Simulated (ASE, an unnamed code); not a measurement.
## Convergence of a linear-scaling basis for BN(111) slab, H on both faces (300 atoms)

Wanted: errors and times of a linear-scaling basis for BN(111) slab, H on both faces (300 atoms). A setting counts as converged where the r.m.s. difference of forces stays under 1 % of the r.m.s. force.

Program: the unnamed code. Level of theory: Kohn-Sham DFT, PBEsol, PAW (set soft_2), plane waves. Results are calculated unless marked as measured.

## 1. Set-up

The cell holds 300 atoms: 125 B, 125 N and 50 H. Cell: a = 12.784 Å, b = 12.784 Å, c = 23.083 Å, α = 90.0°, β = 90.0°, γ = 60.0°. It derives from BN (zinc-blende). Zinc-blende BN (a = 3.616 Å), (111) slab of 10 atomic planes, 5 x 5 surface cells, H on the broken bonds of both faces, 12 Å of vacuum; displaced by a Gaussian of 0.02 Å. Regions: slab, 250 atoms (125 B and 125 N); hydrogen, 50 atoms (50 H). Vacuum lies along c.

What the set-up can't give: Beside vacuum, support functions can miss their usual error bounds without a warning. Sampling is at Γ alone, for a cell whose shortest periodic width is 11 Å.

## 2. Plane-wave single point

This run is the reference for what follows, at a cutoff of 420 eV.

Contents of input.yaml:

```yaml
crystal:
  lattice:
    - [12.78449, 0.0, 0.0]
    - [6.39225, 11.07169, 0.0]
    - [0.0, 0.0, 23.08272]
  atoms:
    - { symbol: B, position: [0.1295, 0.13885, 0.32762] }
    - { symbol: "N", position: [0.00049, 0.99988, 0.30486] }
    - { symbol: B, position: [0.06795, 0.0644, 0.41813] }
    - { symbol: "N", position: [0.13342, 0.13304, 0.39481] }
    - { symbol: B, position: [0.00216, 0.99834, 0.50481] }
    - { symbol: "N", position: [0.06922, 0.06489, 0.48498] }
    - { symbol: B, position: [0.13411, 0.13174, 0.5988] }
    - { symbol: "N", position: [0.99832, 0.00252, 0.57745] }
    - { symbol: B, position: [0.06816, 0.06709, 0.68853] }
    - { symbol: "N", position: [0.1346, 0.13248, 0.66661] }
    - { symbol: B, position: [0.13078, 0.3346, 0.3256] }
    - { symbol: "N", position: [0.99984, 0.20071, 0.30452] }
    - { symbol: B, position: [0.06476, 0.26517, 0.41738] }
    - { symbol: "N", position: [0.13389, 0.33532, 0.3952] }
    - { symbol: B, position: [0.00022, 0.20126, 0.50891] }
    - { symbol: "N", position: [0.06583, 0.26635, 0.48501] }
    - { symbol: B, position: [0.13799, 0.33402, 0.59961] }
    - { symbol: "N", position: [0.99962, 0.20424, 0.57497] }
    - { symbol: B, position: [0.06638, 0.26497, 0.68969] }
    - { symbol: "N", position: [0.13609, 0.33145, 0.66845] }
    - { symbol: B, position: [0.13201, 0.53536, 0.32673] }
    - { symbol: "N", position: [5.0e-05, 0.40016, 0.30521] }
    - { symbol: B, position: [0.06431, 0.46763, 0.41673] }
    - { symbol: "N", position: [0.13302, 0.53296, 0.39271] }
    - { symbol: B, position: [0.9997, 0.40096, 0.50793] }
    - { symbol: "N", position: [0.06916, 0.46499, 0.48441] }
    - { symbol: B, position: [0.13094, 0.53477, 0.59873] }
    - { symbol: "N", position: [0.00236, 0.39995, 0.57636] }
    - { symbol: B, position: [0.06346, 0.4679, 0.68799] }
    - { symbol: "N", position: [0.13459, 0.53298, 0.66577] }
    - { symbol: B, position: [0.13133, 0.73469, 0.32658] }
    - { symbol: "N", position: [0.99876, 0.59902, 0.30381] }
    [... 262 atom lines left out ...]
    - { symbol: H, position: [0.79888, 0.40552, 0.25887] }
    - { symbol: H, position: [0.86703, 0.46524, 0.74128] }
    - { symbol: H, position: [0.80091, 0.59966, 0.25873] }
    - { symbol: H, position: [0.86699, 0.66538, 0.74082] }
    - { symbol: H, position: [0.80031, 0.79704, 0.26031] }
    - { symbol: H, position: [0.86525, 0.87095, 0.74018] }
kpoints:
  mp_grid: { grid: [1, 1, 1] }
hamiltonian:
  xc: pbesol
scf:
  occupations: { method: fermi_dirac, width: 0.025 }
output:
  forces: true
  populations: true
  dos:
    method: { smearing: { sigma: 0.15 } }
    de: 0.1
    projected:
      site_lists:
        B: [B]
        H: [H]
        "N": ["N"]
        hydrogen: [250, 251, 252, 253, 254, 255, 256, 257, 258, 259, 260, 261, 262, 263, 264, 265, 266, 267, 268, 269, 270, 271, 272, 273, 274, 275, 276, 277, 278, 279, 280, 281, 282, 283, 284, 285, 286, 287, 288, 289, 290, 291, 292, 293, 294, 295, 296, 297, 298, 299]
  eigenvalues: true
  write_density: true
  write_potential: true
  volumetric_format: npy
```

On the command line:

```
$ dft run input.yaml --threads 8 --pin off --max-ram 15872MiB --backend cpu --events-out ev --progress --plain --runs-dir out
```

Numbers of over 12 decimals in the logs are rounded to 6 here.

The program printed:

```text
Engine: dft, aarch64-unknown-linux-gnu
Pseudopotentials: kind: paw
Pseudopotential: B, paw, valence charge 3, recommended cutoff 420 eV (normal), B.paw
Pseudopotential: N, paw, valence charge 5, recommended cutoff 420 eV (normal), N.paw
Pseudopotential: H, paw, valence charge 1, recommended cutoff 420 eV (normal), H.paw
Functional definition: PBEsol
  exchange = pbesol_x
  correlation = pbesol_c
Crystal: 300 atoms, lattice volume = 3267.265 Å³
Basis set: ecut = 420 eV, 63893 PW (Γ), exchange–correlation on 180×180×320 points (8 copies of the dense FFT grid, shifted against one another)
Bands: 825, of which v1, the nominal top of the filled ones, is band 525 counted from 1 (524 counted from 0)
Symmetry: 1 space group operations
Space group: P1 (ITA 1), of the structure as read, at distance tolerance 1.5e-4 Å
k-points: 1
Non-local potential: B, projectors of the file, l = 0: 2, l = 1: 2, l = 2: 1
Non-local potential: N, projectors of the file, l = 0: 2, l = 1: 2, l = 2: 1
Non-local potential: H, projectors of the file, l = 0: 2, l = 1: 1
PAW form: soft (Blöchl's): semilocal exchange-correlation on the pseudo side does not see the compensation charge
PAW frozen core: B, regenerated for the run's functional, and the local potential with it (the file was generated under x = pbe(κ = 0.804, μ = 0.219515), c = pbe(β = 0.066725))
PAW frozen core: N, regenerated for the run's functional, and the local potential with it (the file was generated under x = pbe(κ = 0.804, μ = 0.219515), c = pbe(β = 0.066725))
PAW one-centre angular grid: B, 110 points (default); XC on 64 Gauss nodes
PAW one-centre angular grid: N, 110 points (default); XC on 64 Gauss nodes
PAW one-centre angular grid: H, 110 points (default); XC on 64 Gauss nodes
Initial density: superposition of atomic densities (neutral atoms: chi_scale 0, normalization atom), corrected by the library's trained network
Initial wavefunctions: pseudopotential atomic-orbital guess
Functional: x = pbesol(κ = 0.804, μ = 0.123457), c = pbesol(β = 0.046)
SCF iter   1: F=—  HF=-67487.857005 eV  |F-HF|=—  |Δ(HF+E_count)|=         —  Δρ=9.86e-3  dr2=8.24e1  ethr=1.77e-3  ⟨swp⟩=8.0  Hψ=4434  notcnv=0  defer=225
preconditioner: auto → Resta (q_TF=auto, 2.258 Å⁻¹)  ε∞=2.6  [insulator: Δε(μ)=2.098 eV  Ē_g=16.652 eV  σ=0.025 eV  W_gap=1.00  n_scr=658 (ndim 8)  ℏωp=21.1 eV  f_vac=0.442  D(μ)=0.00/eV (n_scr^D=0)  ε∞_Penn≈2.6  vacuum switching on, ρ_ref=2.0e-2 e/Å³]
SCF iter   2: F=—  HF=-67493.795208 eV  |F-HF|=—  |Δ(HF+E_count)|=    5.94e0  Δρ=2.80e-2  dr2=5.62e2  ethr=1.77e-3  ⟨swp⟩=3.0  Hψ=1246  notcnv=0  defer=287  recentre
preconditioner: auto → LDOS  [metal: Δε(μ)=0.026 eV  Ē_g=16.041 eV  σ=0.025 eV  W_gap=0.26  n_scr=658 (ndim 8)  ℏωp=21.1 eV  f_vac=0.443  D(μ)=108.22/eV (n_scr^D=784)  β→1.0]
SCF iter   3: F=—  HF=-67481.569047 eV  |F-HF|=—  |Δ(HF+E_count)|=    1.22e1  Δρ=7.32e-3  dr2=6.17e1  ethr=1.77e-3  ⟨swp⟩=3.0  Hψ=1132  notcnv=0  defer=268
SCF iter   4: F=—  HF=-67474.913545 eV  |F-HF|=—  |Δ(HF+E_count)|=    6.66e0  Δρ=6.18e-3  dr2=2.85e1  ethr=1.77e-3  ⟨swp⟩=2.0  Hψ=956  notcnv=0  defer=293
SCF iter   5: F=—  HF=-67476.190021 eV  |F-HF|=—  |Δ(HF+E_count)|=    1.28e0  Δρ=1.99e-2  dr2=3.39e2  ethr=1.77e-3  ⟨swp⟩=1.0  Hψ=949  notcnv=0  defer=293  recentre
SCF iter   6: F=—  HF=-67474.027094 eV  |F-HF|=—  |Δ(HF+E_count)|=    2.16e0  Δρ=1.37e-2  dr2=1.32e2  ethr=1.77e-3  ⟨swp⟩=3.0  Hψ=972  notcnv=0  defer=281
SCF iter   7: F=—  HF=-67473.019454 eV  |F-HF|=—  |Δ(HF+E_count)|=    1.01e0  Δρ=5.62e-3  dr2=6.05e0  ethr=1.77e-3  ⟨swp⟩=2.0  Hψ=554  notcnv=0  defer=281
SCF iter   8: F=—  HF=-67474.464925 eV  |F-HF|=—  |Δ(HF+E_count)|=    1.45e0  Δρ=1.92e-2  dr2=2.85e2  ethr=5.77e-4  ⟨swp⟩=2.0  Hψ=1061  notcnv=0  defer=281  recentre
SCF iter   9: F=—  HF=-67472.700049 eV  |F-HF|=—  |Δ(HF+E_count)|=    1.76e0  Δρ=4.96e-3  dr2=5.60e0  ethr=5.77e-4  ⟨swp⟩=2.0  Hψ=658  notcnv=0  defer=281
SCF iter  10: F=—  HF=-67472.566552 eV  |F-HF|=—  |Δ(HF+E_count)|=   1.33e-1  Δρ=3.71e-3  dr2=1.58e0  ethr=5.33e-4  ⟨swp⟩=2.0  Hψ=1336  notcnv=0  defer=281
[...]
SCF iter  24: F=—  HF=-67472.493968 eV  |F-HF|=—  |Δ(HF+E_count)|=   3.52e-6  Δρ=1.41e-5  dr2=1.66e-5  ethr=3.38e-9  ⟨swp⟩=3.0  Hψ=983  notcnv=0  defer=281
SCF iter  25: F=—  HF=-67472.493970 eV  |F-HF|=—  |Δ(HF+E_count)|=   1.80e-6  Δρ=1.02e-5  dr2=9.21e-6  ethr=1.58e-9  ⟨swp⟩=2.0  Hψ=1047  notcnv=0  defer=281
SCF iter  26: F=—  HF=-67472.493971 eV  |F-HF|=—  |Δ(HF+E_count)|=   1.30e-6  Δρ=7.45e-6  dr2=4.69e-6  ethr=8.77e-10  ⟨swp⟩=2.0  Hψ=1019  notcnv=0  defer=281
SCF iter  27: F=—  HF=-67472.493972 eV  |F-HF|=—  |Δ(HF+E_count)|=   2.08e-7  Δρ=4.73e-6  dr2=2.46e-6  ethr=4.46e-10  ⟨swp⟩=2.0  Hψ=1049  notcnv=0  defer=281
SCF iter  28: F=—  HF=-67472.493972 eV  |F-HF|=—  |Δ(HF+E_count)|=   2.37e-7  Δρ=3.43e-6  dr2=1.39e-6  ethr=2.34e-10  ⟨swp⟩=2.0  Hψ=1002  notcnv=0  defer=281
SCF iter  29: F=—  HF=-67472.493972 eV  |F-HF|=—  |Δ(HF+E_count)|=   3.47e-7  Δρ=2.64e-6  dr2=4.34e-7  ethr=1.33e-10  ⟨swp⟩=3.0  Hψ=1000  notcnv=0  defer=281
SCF iter  30: F=—  HF=-67472.493972 eV  |F-HF|=—  |Δ(HF+E_count)|=   1.93e-8  Δρ=1.86e-6  dr2=2.39e-7  ethr=4.13e-11  ⟨swp⟩=3.0  Hψ=1079  notcnv=0  defer=281
SCF iter  31: F=—  HF=-67472.493972 eV  |F-HF|=—  |Δ(HF+E_count)|=   4.99e-8  Δρ=1.80e-6  dr2=2.01e-7  ethr=2.28e-11  ⟨swp⟩=2.0  Hψ=1070  notcnv=0  defer=281
SCF iter  32: F=—  HF=-67472.493972 eV  |F-HF|=—  |Δ(HF+E_count)|=   1.64e-9  Δρ=1.27e-6  dr2=1.06e-7  ethr=1.92e-11  ⟨swp⟩=2.0  Hψ=1033  notcnv=0  defer=281
SCF iter  33: F=-67472.493972 eV  HF=-67472.493972 eV  |F-HF|=4.35e-9  |Δ(HF+E_count)|=   4.13e-9  Δρ=6.97e-7  dr2=3.63e-8  ethr=9.52e-12  ⟨swp⟩=43.0  Hψ=12087  notcnv=0
SCF 1 converged in 33 iterations: F = -67472.493972 eV  dr2 = 3.63e-8
  greatest PAW one-centre occupation: 0.794 electrons in one spin orbital (limit 2), on the N atom at site 111 (counted from 0), in its partial waves of l = 0
WARN: The output density's exchange-correlation potential varies sharply where the density is thin. Do not read a vacuum level from v_tot or v_xc, or from such a field of the output density. On a cell that repeats whose density bears no net charge and no dipole along the vacuum's axis use v_es (v_loc + v_h of the components); [...]
SCF converged after 33 iterations
Free energy (F): -67472.493972 eV
Harris-Foulkes:  -67472.493972 eV  (|F-HF|=4.35e-9)
Internal energy: -67472.320585 eV  (E = F + TS)
E sigma→0 (E₀):  -67472.407279 eV
Entropy (-TS):   -0.173387 eV (-0.578 meV/atom)
Fermi energy:    3.574769 eV
--- Per-component energies (eV) ---
  E_band       = -6432.446049
  E_kinetic    = 23772.628381
  E_local      = -772850.233176  (includes V_loc(G=0)·N_el)
  E_nonlocal   = 7192.976952
  E_hartree    = 376649.803724
  E_xc         = -11994.379291
  E_vxc        = -14992.765935  (∫ρ·V_xc dr)
  E_paw        = -24846.025039  (= ΣΔE_a)
  E_vpaw       = -2854.581002  (= ΣTr[D̂ρ^β])
  E_aug_tail   = -0.052297  (compensation charges beyond the density's cutoff)
  E_ewald      = 334597.608941
  E_core_change = 5.351220  (= ΣΔE_core)
  E_smearing   = -0.173387  (= −TS)
  E_closure    = -0.000000  (closes the sum)
  Σ components = -67472.493972   (vs F -67472.493972, Δ=0.00e0)
--- Forces (eV/Å), atoms counted from 1 ---
  atom   1  B      0.41573067    -1.91895864    -0.10619218
  atom   2  N     -0.13333136     0.37018959    -0.38961996
  atom   3  B      0.04131600     0.79032322     0.59350348
  atom   4  N     -0.00945598     0.12158400    -1.34646421
  atom   5  B     -0.52567881     0.63594296     3.09818292
  atom   6  N     -0.85350629     0.62402694    -1.16288006
  atom   7  B      0.16233116     0.79022046     0.88758335
  atom   8  N      0.71748036    -1.68556927    -3.37247560
  atom   9  B     -0.38325728    -0.12146169    -0.16170192
  atom  10  N     -0.92532309     0.48144599    -2.07350400
  atom  11  B      1.00273531    -0.37086860     1.59864648
  atom  12  N     -0.28318719     0.36721099     0.31838846
  atom  13  B      1.19100743     0.50703360     1.41952350
  atom  14  N     -0.99682348    -1.02481793    -1.87297380
[...]
atom 299  H      0.17853603     0.20873006    -0.73812457
  atom 300  H     -0.00217859    -0.17612544    -0.21329427
  max |Σ_I F_I| component: 9.33e-5 eV/Å
--- Band table (eV) ---
  k-point 0: bands = ["-20.4913", "-19.7729", "-19.7452", "-19.7186", [... 809 levels ...], "12.9435", "12.9499", "12.9611", "12.9727", "12.9996", "13.0068", "13.0320", "13.0417", "13.0549", "13.0839", "13.0845", "13.0916"]
--- Löwdin populations: 300 sites ---
  site symbol       q [e]
     0      B      2.6757
     1      N      5.3567
     2      B      2.7043
[...]
299      H      0.9335
  spilling = 0.005527 (of n_electrons = 1050.000000)
```

Run time: 3.4 min. Hardware: 8 threads of Arm Neoverse V1, shared host; peak memory 6.1 GiB.

In the SCF lines HF is the Harris–Foulkes energy and dr2 the Hartree energy of the density residual, in eV; the loop may stop once dr2 is under the threshold and the program's other checks hold. Hψ counts applications of the Hamiltonian.

The program notes that the exchange-correlation potential is rough where the density is thin.

Numbers from this run:

| Item | Value |
| --- | --- |
| free energy | -67472.4940 eV |
| free energy per atom | -224.9083 eV/atom |
| SCF cycles | 33 |
| r.m.s. force component | 1.027 eV/Å |
| longest force | 6.898 eV/Å |
| Fermi energy | 3.575 eV |
| levels partly filled by over 2 per cent | 8 |
| spilling of the projection | 0.005527 |

Length of the force by element:

```csv
element,coordination,atoms,mean length of the force (eV/Å),spread,least,most
B,all,125,1.51,0.694,0.280,3.84
H,all,50,0.952,0.976,0.0797,5.76
N,all,125,1.84,0.859,0.326,6.90
```

Löwdin charges by element (they lack the spilled electrons, 0.019 e an atom on average):

```csv
element,coordination,atoms,mean charge (e),spread,least,most
B,all,125,0.257,0.0861,0.0721,0.327
H,all,50,0.168,0.0983,0.0597,0.307
N,all,125,-0.277,0.0489,-0.404,-0.206
```

By region:

```csv
region,atoms,mean length of the force (eV/Å)
slab,250,1.67
hydrogen,50,0.952
```

States in the cell by windows of 1 eV, zero at the Fermi level; the larger projections on atomic orbitals stand beside the total:

```csv
from (eV),to (eV),total,N p,B p,B s,H s,hydrogen,N s
-10,-9,68.0,43.0,15.8,5.6,0.8,0.8,2.5
-9,-8,84.4,53.6,19.7,6.6,1.7,1.7,2.4
-8,-7,79.9,53.4,18.4,4.9,0.8,0.8,2.1
-7,-6,78.6,50.9,17.6,5.7,1.4,1.4,2.6
-6,-5,81.8,54.9,21.4,3.1,1.1,1.1,1.0
-5,-4,60.6,42.2,14.3,2.2,0.6,0.6,1.1
-4,-3,61.2,40.1,15.7,2.0,1.9,1.9,1.1
-3,-2,42.4,30.3,9.5,1.1,0.8,0.8,0.6
-2,-1,9.9,7.7,2.0,0.0,0.1,0.1,0.0
-1,0,64.8,19.3,20.8,2.2,19.3,19.3,1.0
0,1,11.1,2.9,1.2,0.1,3.8,3.8,0.8
1,2,23.9,1.5,6.7,0.3,4.8,4.8,4.6
2,3,17.4,2.1,3.7,0.4,3.6,3.6,1.9
3,4,28.2,2.8,12.6,1.2,0.9,0.9,4.0
4,5,52.2,6.3,17.6,1.3,4.7,4.7,5.4
```

Between -25 and -10 eV lie 421 more states.

The levels nearest the highest filled one (over half full), pooled over k-points and spins:

```csv
level less the highest filled one (eV),occupation
-0.104,2.00
-0.0636,1.98
-0.0571,1.98
-0.0413,1.96
-0.0109,1.88
0,1.81
0.0621,0.899
0.0861,0.476
0.0901,0.42
0.0952,0.356
0.124,0.127
0.131,0.098
```

Planar average of the electrostatic potential energy along the normal, with the Fermi level as zero, after a running mean with a triangular window 4 Å wide at its base:

```csv
height (Å),potential energy (eV)
0.0,4.97
0.7,4.54
1.3,4.20
2.0,3.76
2.6,3.38
3.3,2.78
3.9,2.04
4.6,0.50
5.2,-1.76
5.9,-6.14
6.5,-9.50
7.2,-12.59
7.9,-13.36
8.5,-13.05
9.2,-12.60
9.8,-12.18
10.5,-11.65
11.1,-11.27
11.8,-10.79
12.4,-10.38
13.1,-9.87
13.7,-9.45
14.4,-8.84
15.0,-8.24
15.7,-6.39
16.4,-2.46
17.0,1.12
17.7,5.11
18.3,6.63
19.0,7.07
19.6,6.96
20.3,6.57
20.9,6.24
21.6,5.82
22.2,5.48
22.9,5.05
```

Electrostatic potential energy in the ca plane at fractional y = 0.000, with atoms of N and B and H within 0.2 Å of it. With pseudopotentials it is smooth inside the atoms' cores, unlike the true potential.

Ten even steps from '0' (-53 eV) to '9' (8 eV), each cell a mean:
```
999999999999999886742378898888885237852489999
999999999999999998887778887778887789998889998
999999999999999999887778887778887889998888988
999999999999999987752478888888986337853589999
999999999999999861300068898989883004600079999
999999999999999987753578888888987447854589999
999999999999999998888778887678988889998888988
999999999999999998887778887778988888988789998
999999999999999885631268888889986226842489999
999999999999999872310168898989884004710179999
999999999999999987875688888888987557865689999
999999999999999998888778886678888889998778987
999999999999999988877778887788988778987889998
999999999999999873410178898889885115720289999
999999999999999873410178898889884004710289999
999999999999999988876788888888988778987789998
999999999999999999888778887678888889998778987
999999999999999988876778888888888678876789998
999999999999999872310278898989884005710179999
999999999999999874420278898889884115731389999
999999999999999988877788887778887778988889998
999999999999999998888778886678887889998888987
999999999999999987764578888888886457875689999
999999999999999861410068898989882005710079999
```
Columns run along c (16.0 Å, from fractional 0.00 to 0.69 of the cell; values clipped at the 3rd and 97th percentile), rows up along a (12.8 Å). Atoms in or near the plane, at fractional coordinates: N at (0.30, 0.00), B at (0.50, 0.00), N at (0.58, 0.00), N at (0.30, 0.20), B at (0.51, 0.20), N at (0.57, 0.20), N at (0.30, 0.40), B at (0.51, 0.40), N at (0.57, 0.40), N at (0.30, 0.61), B at (0.51, 0.60), N at (0.58, 0.60), N at (0.30, 0.80), B at (0.51, 0.80) and more.

Valence density in the ca plane at fractional y = 0.000, with atoms of N and B and H within 0.2 Å of it. It is the smooth field of the valence electrons, not physical close to the nuclei.

Ten even steps from '0' (0.0 e/Å³) to '9' (3.8 e/Å³), each cell a mean:
```
0000000012465200000000111112465200000000000000
0000000000111100122100121100111100122100000000
0000000000011100122100121100011100122100000000
0000000012464100000000011112454100000000000000
0000000035797200000000011124797200000000000000
0000000011354100001000011111354100001000000000
0000000000011100132100121100011100122100000000
0000000000122100122100111100111100122100000000
0000000013576200000000011112475200000000000000
0000000034797200000000011123797200000000000000
0000000001233100011000012111343100011000000000
0000000000011001133100122100011101133100000000
0000000000122100122100111100122100122100000000
0000000024686200000000011123686100000000000000
0000000024686200000000011123796200000000000000
0000000000122100111100111101232100111100000000
0000000000011000133100111000011101233100000000
0000000001232100111100111101233100111000000000
0000000035796200000000011123796200000000000000
0000000024685100000000011123575100000000000000
0000000000122100122100122100122100121100000000
0000000000011001233111122100011101232100000000
0000000001344100011000112111244100011000000000
0000000034798200000000011123698200000000000000
```
Columns run along c (16.0 Å, from fractional 0.15 to 0.84 of the cell), rows up along a (12.8 Å). Atoms in or near the plane, at fractional coordinates: N at (0.30, 0.00), B at (0.50, 0.00), N at (0.58, 0.00), N at (0.30, 0.20), B at (0.51, 0.20), N at (0.57, 0.20), N at (0.30, 0.40), B at (0.51, 0.40), N at (0.57, 0.40), N at (0.30, 0.61), B at (0.51, 0.60), N at (0.58, 0.60), N at (0.30, 0.80), B at (0.51, 0.80) and more.

Mean Löwdin charges: B +0.26, H +0.17, N -0.28 e (they miss 0.55 % of the electrons, so they add up to more than the cell's charge). Charges this small depend on the projection, at times even in sign. The potential slopes across the vacuum by 0.59 eV/Å: the slab bears a dipole, and with periodic images along the normal there is no flat vacuum level to read.

(Continued in part 2 of 2.)

[Logs are printed without paths, hosts, clocks, repeated set-up lines and the standing remarks that a program may print on its own settings, such as how far it seeks lower states.]

[Hosts, paths, dates, database ids (printed as entryN), source tags and the programs' standing remarks are cut or masked in the printed files.]
